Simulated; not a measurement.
# What other settings do to the phonons of Li2PtSe2 (built on the sites of a database entry of Rb2PdSe2), part 2 of 2

Wanted: the effect of changed and faulty phonon settings on Li2PtSe2 (built on the sites of a database entry of Rb2PdSe2).

DFT PBEsol, scalar-relativistic, plane waves, PAW.

So far. Step 2 (Linear response at the zone centre): Before it was imposed, the acoustic sum rule was missed by 2.3e-5 eV/Å². Small misses are needed for a sound result but don't prove that mesh and cutoff are converged. The lowest optical mode is real, 23.2 cm⁻¹.

The structure was built from a prototype and need not be the compound's stable phase.

**4. Test: a typed displacement of 0.03 Å**

The change under test: a typed displacement of 0.03 Å. A short step drowns in force noise and a long one picks up anharmonic terms. Against the base run the input also has finite displacements, to which this key belongs, in place of linear response, in the unit cell.

File input.yaml:

```yaml
crystal:
  lattice:
    - [-1.7963689909, 3.3570653113, 3.9347253246]
    - [1.7963689909, -3.3570653113, 3.9347253246]
    - [1.7963689909, 3.3570653113, -3.9347253246]
  atoms:
    - { symbol: Li, position: [0.7248885453, 0.2248885453, 0.5] }
    - { symbol: Li, position: [0.2751114547, 0.7751114547, 0.5] }
    - { symbol: Pt, position: [0.0, 0.0, 0.0] }
    - { symbol: Se, position: [0.2500564852, 0.5, 0.7500564852] }
    - { symbol: Se, position: [0.7499435148, 0.5, 0.2499435148] }
kpoints:
  mp_grid: { grid: [12, 12, 12] }
hamiltonian:
  xc: pbesol
scf:
  occupations: { method: methfessel_paxton, width: 0.2 }
output:
  eigenvalues: true
phonons:
  method: fd
  supercell: [1, 1, 1]
  amplitude: 0.03
```

Started as:

```
$ dft run input.yaml --threads 8 --pin off --max-ram 14336MiB --backend cpu --events-out ev --progress --plain --runs-dir out
```

Numbers of over 12 decimals in the logs are rounded to 6 here.

What it wrote:

```text
[...]
Crystal: 5 atoms, lattice volume = 94.914 Å³
Basis set: ecut = 420 eV, 1849 PW (Γ), exchange–correlation on 80×80×80 points (8 copies of the dense FFT grid, shifted against one another)
Bands: 34, of which v1, the nominal top of the filled ones, is band 28 counted from 1 (27 counted from 0)
Symmetry: 8 space group operations
k-points: 280 of 1728
[...]
SCF iter   1: F=—  HF=-23642.073739 eV  |F-HF|=—  |Δ(HF+E_count)|=         —  Δρ=3.10e-3  dr2=1.05e-2  ethr=1.77e-3  ⟨swp⟩=5.3  Hψ=35328  notcnv=0
[...]
SCF iter  10: F=-23642.071307 eV  HF=-23642.071307 eV  |F-HF|=1.82e-11  |Δ(HF+E_count)|=   1.22e-9  S|Δr|=    0.00e0  Δρ=4.26e-7  dr2=1.97e-10  ethr=1.79e-12  ⟨swp⟩=7.8  Hψ=36671  notcnv=0
SCF 1 converged in 10 iterations: F = -23642.071307 eV  dr2 = 1.97e-10
[...]
Symmetry: 4 space group operations
k-points: 280 of 1728 (time reversal used)
[...]
SCF iter   9: F=-23642.063702 eV  HF=-23642.063702 eV  |F-HF|=2.91e-11  |Δ(HF+E_count)|=  9.46e-11  S|Δr|=    0.00e0  Δρ=1.57e-7  dr2=3.58e-11  ethr=1.00e-12  ⟨swp⟩=4.0  Hψ=32830  notcnv=0
SCF 2 converged in 9 iterations: F = -23642.063702 eV  dr2 = 3.58e-11
Symmetry: 2 space group operations
k-points: 476 of 1728 (time reversal used)
[...]
SCF iter  11: F=-23642.067271 eV  HF=-23642.067271 eV  |F-HF|=5.09e-11  |Δ(HF+E_count)|=  4.73e-11  S|Δr|=    0.00e0  Δρ=1.64e-7  dr2=6.29e-11  ethr=1.00e-12  ⟨swp⟩=4.1  Hψ=56205  notcnv=0
SCF 3 converged in 11 iterations: F = -23642.067271 eV  dr2 = 6.29e-11
[...]
SCF iter   9: F=-23642.067679 eV  HF=-23642.067679 eV  |F-HF|=1.46e-11  |Δ(HF+E_count)|=  1.16e-10  S|Δr|=    0.00e0  Δρ=1.78e-7  dr2=3.62e-11  ethr=1.00e-12  ⟨swp⟩=4.0  Hψ=56235  notcnv=0
SCF 4 converged in 9 iterations: F = -23642.067679 eV  dr2 = 3.62e-11
[...]
SCF iter  11: F=-23642.068627 eV  HF=-23642.068627 eV  |F-HF|=0.00e0  |Δ(HF+E_count)|=  2.55e-11  S|Δr|=    0.00e0  Δρ=1.41e-7  dr2=4.66e-11  ethr=1.00e-12  ⟨swp⟩=2.8  Hψ=57966  notcnv=0
SCF 5 converged in 11 iterations: F = -23642.068627 eV  dr2 = 4.66e-11
[...]
SCF iter   8: F=-23642.068526 eV  HF=-23642.068526 eV  |F-HF|=2.91e-11  |Δ(HF+E_count)|=  2.91e-11  S|Δr|=    0.00e0  Δρ=1.37e-7  dr2=4.64e-11  ethr=1.00e-12  ⟨swp⟩=4.0  Hψ=55395  notcnv=0
SCF 6 converged in 8 iterations: F = -23642.068526 eV  dr2 = 4.64e-11
[...]
SCF iter   9: F=-23642.071176 eV  HF=-23642.071176 eV  |F-HF|=2.18e-11  |Δ(HF+E_count)|=  1.09e-11  S|Δr|=    0.00e0  Δρ=1.76e-7  dr2=4.35e-11  ethr=1.00e-12  ⟨swp⟩=4.0  Hψ=56132  notcnv=0
SCF 7 converged in 9 iterations: F = -23642.071176 eV  dr2 = 4.35e-11
[...]
SCF iter  10: F=-23642.070855 eV  HF=-23642.070855 eV  |F-HF|=9.09e-11  |Δ(HF+E_count)|=  1.42e-10  S|Δr|=    0.00e0  Δρ=2.16e-7  dr2=8.09e-11  ethr=1.00e-12  ⟨swp⟩=4.0  Hψ=56310  notcnv=0
SCF 8 converged in 10 iterations: F = -23642.070855 eV  dr2 = 8.09e-11
[...]
SCF iter   7: F=-23642.070834 eV  HF=-23642.070834 eV  |F-HF|=5.82e-11  |Δ(HF+E_count)|=  2.18e-11  S|Δr|=    0.00e0  Δρ=2.17e-7  dr2=9.77e-11  ethr=1.00e-12  ⟨swp⟩=4.0  Hψ=56194  notcnv=0
SCF 9 converged in 7 iterations: F = -23642.070834 eV  dr2 = 9.77e-11
SCF converged after 10 iterations
[...]
Free energy (F): -23642.071307 eV
[...]
Internal energy: -23642.073611 eV  (E = F + TS)
E sigma→0 (E₀):  -23642.071883 eV
Entropy (-TS):   0.002303 eV (0.461 meV/atom)
Fermi energy:    8.522831 eV
[...]
--- Forces (eV/Å), atoms counted from 1 ---
  atom   1  Li     0.00000000     0.00000000     0.00012667
  atom   2  Li     0.00000000     0.00000000    -0.00012667
  atom   3  Pt     0.00000000     0.00000000     0.00000000
  atom   4  Se     0.00000000     0.00080684     0.00000000
  atom   5  Se     0.00000000    -0.00080684     0.00000000
  max |Σ_I F_I| component: 2.71e-20 eV/Å
--- Band table (eV; the first three rows and the last of 280) ---
  k-point 0: bands = [... 24 lower, 6.0364, 7.1290, 7.7089, 7.9433, 10.1645, 10.8635, 11.0512, 13.8941, ... 2 higher]
  k-point 1: bands = [... 24 lower, 6.5067, 6.9574, 7.6712, 7.8723, 10.2648, 10.5074, 11.3427, 14.0181, ... 2 higher]
  k-point 2: bands = [... 24 lower, 6.6644, 7.0513, 7.5584, 7.6764, 9.6796, 10.5224, 12.1288, 13.3180, ... 2 higher]
  k-point 279: bands = [... 24 lower, 6.0431, 6.7854, 8.0032, 8.6432, 11.2250, 11.5046, 11.8160, 13.2594, ... 2 higher]
--- Phonons: 8 displaced members + reference (amplitude 0.03 Å, Σ member SCF iterations 74) ---
  symmetry images taken by strict's conditions (phonons.symmetry_images: auto; settled by no image being taken that strict refuses)
  ASR residual: 4.495e-3 → 0.000e0 eV/Å²; symmetrization residual: 2.190e-3 eV/Å²
  largest component of a force at the reference: 8.1e-4 eV/Å
  ASR residual per site (eV/Å²): 2.59e-4 2.59e-4 4.50e-3 2.22e-3 2.22e-3
[...]
```

Elapsed: 99 s, on 8 threads of Intel Xeon Platinum 8375C at 2.90GHz (Ice Lake), shared host; peak memory 1.7 GiB.

Numbers from this step:

```yaml
sum_rule_residual_before_enforcement: 0.004495 eV/Å²
highest_optical_mode_at_the_zone_centre_no_lo_to_term: 287.5 cm⁻¹
lowest_optical_zone_centre_mode: 23.15 cm⁻¹
```

Patterns of degenerate modes are one choice out of their space. Modes at Γ, with each element's share of the kinetic energy:

```csv
mode,frequency (cm⁻¹),symmetry,Li %,Pt %,Se %
1,0.0,acoustic,4,53,43
2,0.0,acoustic,4,53,43
3,0.0,acoustic,4,53,43
4,23.1,B3g,35,0,65
5,41.5,B2u,96,3,1
6,84.8,B3u,92,0,8
7,108.2,B1u,1,46,52
8,119.3,B2g,100,0,0
9,128.2,B3g,65,0,35
10,174.1,B1g,0,0,100
11,206.1,Ag,3,0,97
12,208.5,B2u,0,44,56
13,224.3,B3u,4,47,49
14,266.8,B1u,95,0,5
15,287.5,Ag,97,0,3
```

With finite displacements and a typed displacement of 0.03 Å in place of linear response, the modes at Γ move by up to 1.1 cm⁻¹.

**5. Outcome**

```json
{
  "highest optical mode at the zone centre (no LO-TO term), base": "287 cm⁻¹",
  "lowest optical zone-centre mode, base": "23.2 cm⁻¹",
  "highest optical mode at the zone centre (no LO-TO term), a typed displacement of 0.03 Å": "288 cm⁻¹",
  "lowest optical zone-centre mode, a typed displacement of 0.03 Å": "23.1 cm⁻¹"
}
```

In words: Of the tests that ran, the largest move (494.2 cm⁻¹) comes with the unrelaxed cell. With the unrelaxed cell the modes at Γ move by up to 494.2 cm⁻¹, and the result is not to be trusted. With finite displacements and a typed displacement of 0.03 Å in place of linear response, the modes at Γ move by up to 1.1 cm⁻¹. With no gap, or one that is small against the smearing, the frequencies hang on the k mesh and the smearing, most of all near Kohn anomalies. Spin-orbit coupling is left out, which can matter for the heavy elements here. The starting cell was built on a prototype and not taken from a measurement, so the phase need not exist. These are harmonic frequencies at zero temperature: anharmonic shifts, linewidths and thermal expansion are left out.

[Logs are printed without paths, hosts, clocks, repeated set-up lines and the standing remarks that a program may print on its own settings, such as how far it seeks lower states.]

[Hosts, paths, dates, database ids (printed as entryN), source tags and the programs' standing remarks are cut or masked in the printed files.]
